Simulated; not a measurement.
**One crystal, many levels of theory: WO2 (2H monolayer)**

Aim: the gap of WO2 (2H monolayer) at several levels of theory on one structure, with the time that each takes.

Calculated with an electronic-structure code; density functionals, hybrids and G0W0, plane waves, PAW.

Most raw output is cut from this account.

In doubt: masses and optical values from hybrid runs of this build are listed as unsure, which bears on the screening that GW takes from such a start.

**1. Set-up**

The cell holds 3 atoms: 1 W and 2 O. Its edges and angles: a = 2.808 Å, b = 2.808 Å, c = 28.100 Å, α = 90.0°, β = 90.0°, γ = 120.0°. Vacuum lies along c.

The structure was relaxed with PBEsol. The runs that relaxed it are not among those shown. Spin-orbit coupling is left out unless a step names it. The Coulomb interaction is cut off across the vacuum.

The logs state that the PAW files were generated under PBE.

**2. PBEsol on the 9×9×1 mesh**

Levels along a band path and on the mesh show where this functional puts the band edges.

This step: DFT, PBEsol, plane waves, PAW; PAW set soft_1.

input.yaml

```yaml
crystal:
  lattice:
    - [2.8079840141, 0.0, 0.0]
    - [-1.4039920071, 2.4317854897, 0.0]
    - [0.0, 0.0, 28.1]
  atoms:
    - { symbol: W, position: [0.3333333333, 0.6666666667, 0.5] }
    - { symbol: O, position: [0.6666666667, 0.3333333333, 0.543690874] }
    - { symbol: O, position: [0.6666666667, 0.3333333333, 0.456309126] }
  periodic: [true, true, false]
kpoints:
  mp_grid: { grid: [9, 9, 1] }
  band_path:
    path:
      - [0, 0, 0]
      - [0.5, 0, 0]
      - [0.3333333333333, 0.3333333333333, 0]
      - [0, 0, 0]
    npoints: 10
hamiltonian:
  xc: pbesol
  pseudopotentials: { kind: paw, paw: { folder: soft_1 }, xc_functional: pbe }
scf:
  occupations: { method: fermi_dirac, width: 0.02 }
  n_extra_bands: 5
output:
  eigenvalues: true
  write_density: true
  write_potential: true
  elf: true
  volumetric_format: npy
```

Command:

```console
dft run input.yaml --threads 4 --pin off --max-ram 17510MiB --backend cpu --events-out ev --progress --plain --runs-dir out
```

Elapsed: 5.5 s, on 4 threads of Arm Neoverse N1, shared host; peak memory 0.41 GiB; 20 s of CPU time.

This step gave:

```
filled bands                    : 13
gap                             : 1.434 eV
valence top at                  : Γ
conduction bottom at            : K
least direct gap                : 1.961 eV
cell height                     : 28.1 Å
thickness between outer atoms   : 2.455 Å
ionisation potential (top face) : 6.315 eV
electron affinity (top face)    : 4.881 eV
```

Over mesh and path the gap is 1.434 eV, from k = Γ to k = (0.333, 0.333, 0.000). The least direct gap found is 1.961 eV, at k = Γ. The program's warnings for this run: xc potential rough in thin density.

**3. PBEsol+SOC on the 9×9×1 mesh**

This run has two-component orbitals with spin-orbit coupling.

This step: DFT, PBEsol with spin-orbit coupling, plane waves, PAW; PAW set soft_1.

input.yaml, the sections that differ from step 2:

```yaml
hamiltonian:
  xc: pbesol
  pseudopotentials: { kind: paw_fr, paw: { folder: soft_1 }, xc_functional: pbe }
scf:
  occupations: { method: fixed }
  n_extra_bands: 10
magnetization:
  noncollinear: true
  spin_orbit: true
output:
  eigenvalues: true
# crystal, kpoints: as in step 2
```

The job ended after 30 s (4 threads; peak memory 0.84 GiB; 1.9 min of CPU time).

Numbers from this step:

```yaml
filled_bands: 26
gap: 1.419 eV
valence_top_at: Γ
conduction_bottom_at: K
least_direct_gap: 1.757 eV
cell_height: 28.1 Å
thickness_between_outer_atoms: 2.455 Å
ionisation_potential_top_face: 6.325 eV
electron_affinity_top_face: 4.906 eV
```

Over mesh and path the gap is 1.419 eV, from k = Γ to k = (0.333, 0.333, 0.000). The least direct gap found is 1.757 eV, at k = Γ. PBEsol+SOC against PBEsol: 1.419 − 1.434 = −0.015 eV, with the same mesh, set of files (read in its fully relativistic form for the spin-orbit run) and cutoff, and both edges at the same k points.

**4. HSE06 on the 6×6×1 mesh**

HSE06 mixes in a quarter of exact exchange at short range.

This step: DFT, HSE06, plane waves, PAW; PAW set soft_1.

input.yaml, the sections that differ from step 3:

```yaml
kpoints:
  mp_grid: { grid: [6, 6, 1] }
  band_path:
    path: [[0.0, 0.0, 0.0], [0.5, 0.0, 0.0], [0.3333333333, 0.3333333333, 0.0]]
    npoints: 1
hamiltonian:
  xc: hse06
  pseudopotentials: { kind: paw, paw: { folder: soft_1 } }
scf:
  occupations: { method: fixed }
  n_extra_bands: 5
  convergence: { dr2_threshold: 1.0e-10 }
# crystal, output: as in step 3
# magnetization: removed
```

The job ended after 42 s (4 threads; peak memory 1.9 GiB).

This step gave:

| Property | Result |
| --- | --- |
| gap | 2.082 eV |
| valence top at | Γ |
| conduction bottom at | K |
| least direct gap | 2.762 eV |
| ionisation potential (top face) | 6.959 eV |
| electron affinity (top face) | 4.877 eV |
| exact-exchange fraction | 0.25 |

Over mesh and listed points the gap is 2.082 eV, from k = Γ to k = (0.333, 0.333, 0.000). The least direct gap found is 2.762 eV, at k = Γ. HSE06 against PBEsol: 2.082 − 1.434 = +0.648 eV. The runs also differ in mesh (9×9×1 and 6×6×1), so how much of this comes from the functional alone is not known.

**5. PBE0 on the 6×6×1 mesh**

PBE0 mixes in a quarter of exact exchange at all distances.

This step: DFT, PBE0, plane waves, PAW; PAW set soft_1.

Changes to input.yaml since step 4:

```diff
@@ -16,3 +16,3 @@
 hamiltonian:
-  xc: hse06
+  xc: pbe0
   pseudopotentials: { kind: paw, paw: { folder: soft_1 } }
@@ -21,3 +21,2 @@
   n_extra_bands: 5
-  convergence: { dr2_threshold: 1.0e-10 }
 output:
```

Wall time 40 s (4 threads); peak memory 1.9 GiB.

Numbers from this step:

```
gap                             : 2.762 eV
valence top at                  : Γ
conduction bottom at            : K
least direct gap                : 3.461 eV
ionisation potential (top face) : 7.306 eV
electron affinity (top face)    : 4.543 eV
exact-exchange fraction         : 0.25
```

Over mesh and listed points the gap is 2.762 eV, from k = Γ to k = (0.333, 0.333, 0.000). The least direct gap found is 3.461 eV, at k = Γ. PBE0 against HSE06: 2.762 − 2.082 = +0.680 eV, with the same mesh, files and cutoff, and both edges at the same k points.

**6. G0W0@PBEsol, 6×6×1 mesh, 372 empty bands, screening to 90 eV, PAW set soft_1 files**

G0W0 replaces the xc potential by a self-energy built once from the orbitals of the start. Levels are corrected in the window of bands that the input names, at points of the mesh.

This step: G0W0 on PBEsol, plane waves, PAW; PAW set soft_1.

input.yaml

```yaml
crystal:
  lattice:
    - [2.8079840141, 0.0, 0.0]
    - [-1.4039920071, 2.4317854897, 0.0]
    - [0.0, 0.0, 28.1]
  atoms:
    - { symbol: W, position: [0.3333333333, 0.6666666667, 0.5] }
    - { symbol: O, position: [0.6666666667, 0.3333333333, 0.543690874] }
    - { symbol: O, position: [0.6666666667, 0.3333333333, 0.456309126] }
  periodic: [true, true, false]
kpoints:
  mp_grid: { grid: [6, 6, 1] }
hamiltonian:
  xc: pbesol
  pseudopotentials: { kind: paw, paw: { folder: soft_1 }, xc_functional: pbe }
scf:
  occupations: { method: fixed }
  convergence: { dr2_threshold: 1.0e-10 }
gw:
  n_empty_bands: 372
  ecut_chi: 90.0
  qp_bands: [v2, c2]
  qp_kpoints: band_edges
  screening: { model: contour_deformation }
```

Run time: 3.5 min. Hardware: 4 threads; peak memory 2.5 GiB.

Numbers from this step:

- bands summed: 385
- plane waves in the screening matrix: 367
- G0W0 gap over the corrected points: 2.537 eV
- k of the valence top: 0, 0, 0
- k of the conduction bottom: 0.3333, 0.3333, 0
- starting gap on the mesh: 1.434 eV
- Z at the valence top: 0.7444
- Z at the conduction bottom: 0.7502
- least direct G0W0 gap over the corrected points: 3.174 eV

Over 6 of 7 irreducible mesh points the G0W0 gap is 2.537 eV, from k = Γ to k = (0.333, 0.333, 0.000). The PBEsol gap of this run on the mesh is 1.434 eV. The two states that bound the G0W0 gap lie that far apart at the start, so the correction of the gap is 2.537 − 1.434 = +1.103 eV.

**7. G0W0@HSE06, 6×6×1 mesh, 172 empty bands, screening to 54 eV, PAW set soft_1 files**

This step: G0W0 on HSE06, plane waves, PAW; PAW set soft_1.

input.yaml, the sections that differ from step 6:

```yaml
hamiltonian:
  xc: hse06
  pseudopotentials: { kind: paw, paw: { folder: soft_1 } }
scf:
  occupations: { method: fixed }
gw:
  n_empty_bands: 172
  ecut_chi: 54.0
  qp_bands: [v2, c2]
  qp_kpoints: band_edges
  screening: { model: contour_deformation }
# crystal, kpoints: as in step 6
```

Run time: 2.9 min. Hardware: 4 threads; peak memory 1.9 GiB.

Numbers from this step:

```
bands summed                                    : 185
plane waves in the screening matrix             : 183
G0W0 gap over the corrected points              : 2.829 eV
k of the valence top                            : 0, 0, 0
k of the conduction bottom                      : 0.3333, 0.3333, 0
starting gap on the mesh                        : 2.082 eV
Z at the valence top                            : 0.7845
Z at the conduction bottom                      : 0.7877
least direct G0W0 gap over the corrected points : 3.613 eV
```

Over all 7 irreducible mesh points the G0W0 gap is 2.829 eV, from k = Γ to k = (0.333, 0.333, 0.000). The HSE06 gap of this run on the mesh is 2.082 eV. The two states that bound the G0W0 gap lie that far apart at the start, so the correction of the gap is 2.829 − 2.082 = +0.747 eV. G0W0@HSE06 against G0W0@PBEsol with 185 bands (a further run, in the table below): 2.829 − 2.562 = +0.267 eV, with the same mesh, files and cutoffs, and both edges at the same k points.

**8. All levels together**

Each gap is the least one over the points named; times are wall times on shared hosts, not benchmarks. A G0W0 time includes the run's own self-consistent start. Runs with listed points see these and the mesh alone, so an edge that moves elsewhere is missed. Rows marked * are further runs, not shown as steps, whose inputs differ from the G0W0 step on the same start in the columns given; solver thresholds can differ too.

```
       level   mesh       files, cutoff  bands summed, screening                           points  gap (eV)  valence top      conduction bottom  least direct gap (eV)     time
      PBEsol  9×9×1  soft_1 PAW, 420 eV                        -                    mesh and path     1.434            Γ  (0.333, 0.333, 0.000)                  1.961    5.5 s
  PBEsol+SOC  9×9×1  soft_1 PAW, 420 eV                        -                    mesh and path     1.419            Γ  (0.333, 0.333, 0.000)                  1.757     30 s
       HSE06  6×6×1  soft_1 PAW, 420 eV                        -           mesh and listed points     2.082            Γ  (0.333, 0.333, 0.000)                  2.762     42 s
        PBE0  6×6×1  soft_1 PAW, 420 eV                        -           mesh and listed points     2.762            Γ  (0.333, 0.333, 0.000)                  3.461     40 s
G0W0@PBEsol*  6×6×1  soft_1 PAW, 420 eV                74, 27 eV   6 of 7 irreducible mesh points     2.751            Γ  (0.333, 0.333, 0.000)                  3.162     16 s
G0W0@PBEsol*  6×6×1  soft_1 PAW, 420 eV               185, 54 eV   6 of 7 irreducible mesh points     2.562            Γ  (0.333, 0.333, 0.000)                  3.162     54 s
 G0W0@PBEsol  6×6×1  soft_1 PAW, 420 eV               385, 90 eV   6 of 7 irreducible mesh points     2.537            Γ  (0.333, 0.333, 0.000)                  3.174  3.5 min
G0W0@PBEsol*  6×6×1  soft_1 PAW, 420 eV              696, 135 eV   6 of 7 irreducible mesh points     2.559            Γ  (0.333, 0.333, 0.000)                  3.185   14 min
G0W0@PBEsol*  9×9×1  soft_1 PAW, 420 eV               185, 54 eV  8 of 12 irreducible mesh points     2.570            Γ  (0.333, 0.333, 0.000)                  3.173  2.6 min
G0W0@PBEsol*  3×3×1  soft_1 PAW, 420 eV               185, 54 eV    all 3 irreducible mesh points     2.290            Γ  (0.333, 0.333, 0.000)                  2.866     15 s
  G0W0@HSE06  6×6×1  soft_1 PAW, 420 eV               185, 54 eV    all 7 irreducible mesh points     2.829            Γ  (0.333, 0.333, 0.000)                  3.613  2.9 min
```

**9. What came out**

```json
{
  "PBEsol, over mesh and path": "1.434 eV",
  "PBEsol+SOC, over mesh and path": "1.419 eV",
  "HSE06, over mesh and listed points": "2.082 eV",
  "PBE0, over mesh and listed points": "2.762 eV",
  "G0W0@PBEsol (385 bands, 6×6×1), over 6 of 7 irreducible mesh points": "2.537 eV",
  "G0W0@HSE06, over all 7 irreducible mesh points": "2.829 eV",
  "known limits": "finite bands, screening cutoff and k mesh; no spin-orbit coupling in G0W0; screening cutoff under 40 eV in some runs; crude mesh"
}
```

The rows run from 1.419 eV (PBEsol+SOC) to 2.829 eV (G0W0@HSE06). They differ in mesh, bands and screening cutoff of G0W0 and the points over which the gap was sought as well as in level, so only pairs that share these are like for like. PBEsol+SOC against PBEsol: 1.419 − 1.434 = −0.015 eV, with the same mesh, set of files (read in its fully relativistic form for the spin-orbit run) and cutoff, and both edges at the same k points. PBE0 against HSE06: 2.762 − 2.082 = +0.680 eV, with the same mesh, files and cutoff, and both edges at the same k points. G0W0@HSE06 against G0W0@PBEsol with 185 bands: 2.829 − 2.562 = +0.267 eV, with the same mesh, files and cutoffs, and both edges at the same k points. G0W0@PBEsol (385 bands, 6×6×1) moves the gap of its own start on the mesh by 2.537 − 1.434 = +1.103 eV, between the same two levels. Both edges that PBEsol shows over mesh and path lie at k points where levels were corrected. Levels at other points were not corrected, so a lower G0W0 gap elsewhere in the zone is not ruled out. G0W0@HSE06 moves the gap of its own start on the mesh by 2.829 − 2.082 = +0.747 eV, between the same two levels. Both edges that HSE06 shows over mesh and listed points lie at k points where levels were corrected. Levels at other points were not corrected, so a lower G0W0 gap elsewhere in the zone is not ruled out. What spin-orbit coupling does to the G0W0 levels was not computed, so no sum with the G0W0 gap is formed. For G0W0@PBEsol: from 74 bands and 27 eV to 696 bands and 135 eV the gap moves by 2.559 − 2.751 = −0.192 eV (rung by rung 2.751, 2.562, 2.537, 2.559 eV); bands and screening cutoff rise together, so their parts are not told apart. The gap turns back along the series (2.751, 2.562, 2.537, 2.559 eV), so no line is drawn and the limit is not known. The other G0W0 rows are shown at one basis each (185 bands), so their distance from the limit is not known here. With the 9×9×1 mesh in place of the 6×6×1 mesh and all else as in the G0W0@PBEsol row with 185 bands, the gap differs by 2.570 − 2.562 = +0.008 eV, and that of the start by 1.434 − 1.434 = +0.000 eV. With the 3×3×1 mesh in place of the 6×6×1 mesh and all else as in the G0W0@PBEsol row with 185 bands, the gap differs by 2.290 − 2.562 = −0.272 eV, and that of the start by 1.428 − 1.434 = −0.006 eV. The G0W0 runs are scalar-relativistic. G0W0 is shown with one set of atomic data (soft_1 PAW), so the error from the files is not known here. A screening cutoff under 40 eV is crude: G0W0@PBEsol with 74 bands at 27 eV. The 3×3×1 mesh is crude for this cell: the images of its supercell lie only 8 Å apart.

[Paths, hosts, dates, memory and timing lines, banners, echoed tables and standing remarks are left out of the program output.]

[Logs are printed without paths, hosts, clocks, repeated set-up lines and the standing remarks that a program may print on its own settings, such as how far it seeks lower states.]

[Runs of the session that timed out or met a known fault of the program may be left out.]

[Cells called generated may have been cut or substituted from an entry of the Crystallography Open Database or the Materials Project.]

[Hosts, paths, dates, database ids (printed as entryN), source tags and the programs' standing remarks are cut or masked in the printed files.]
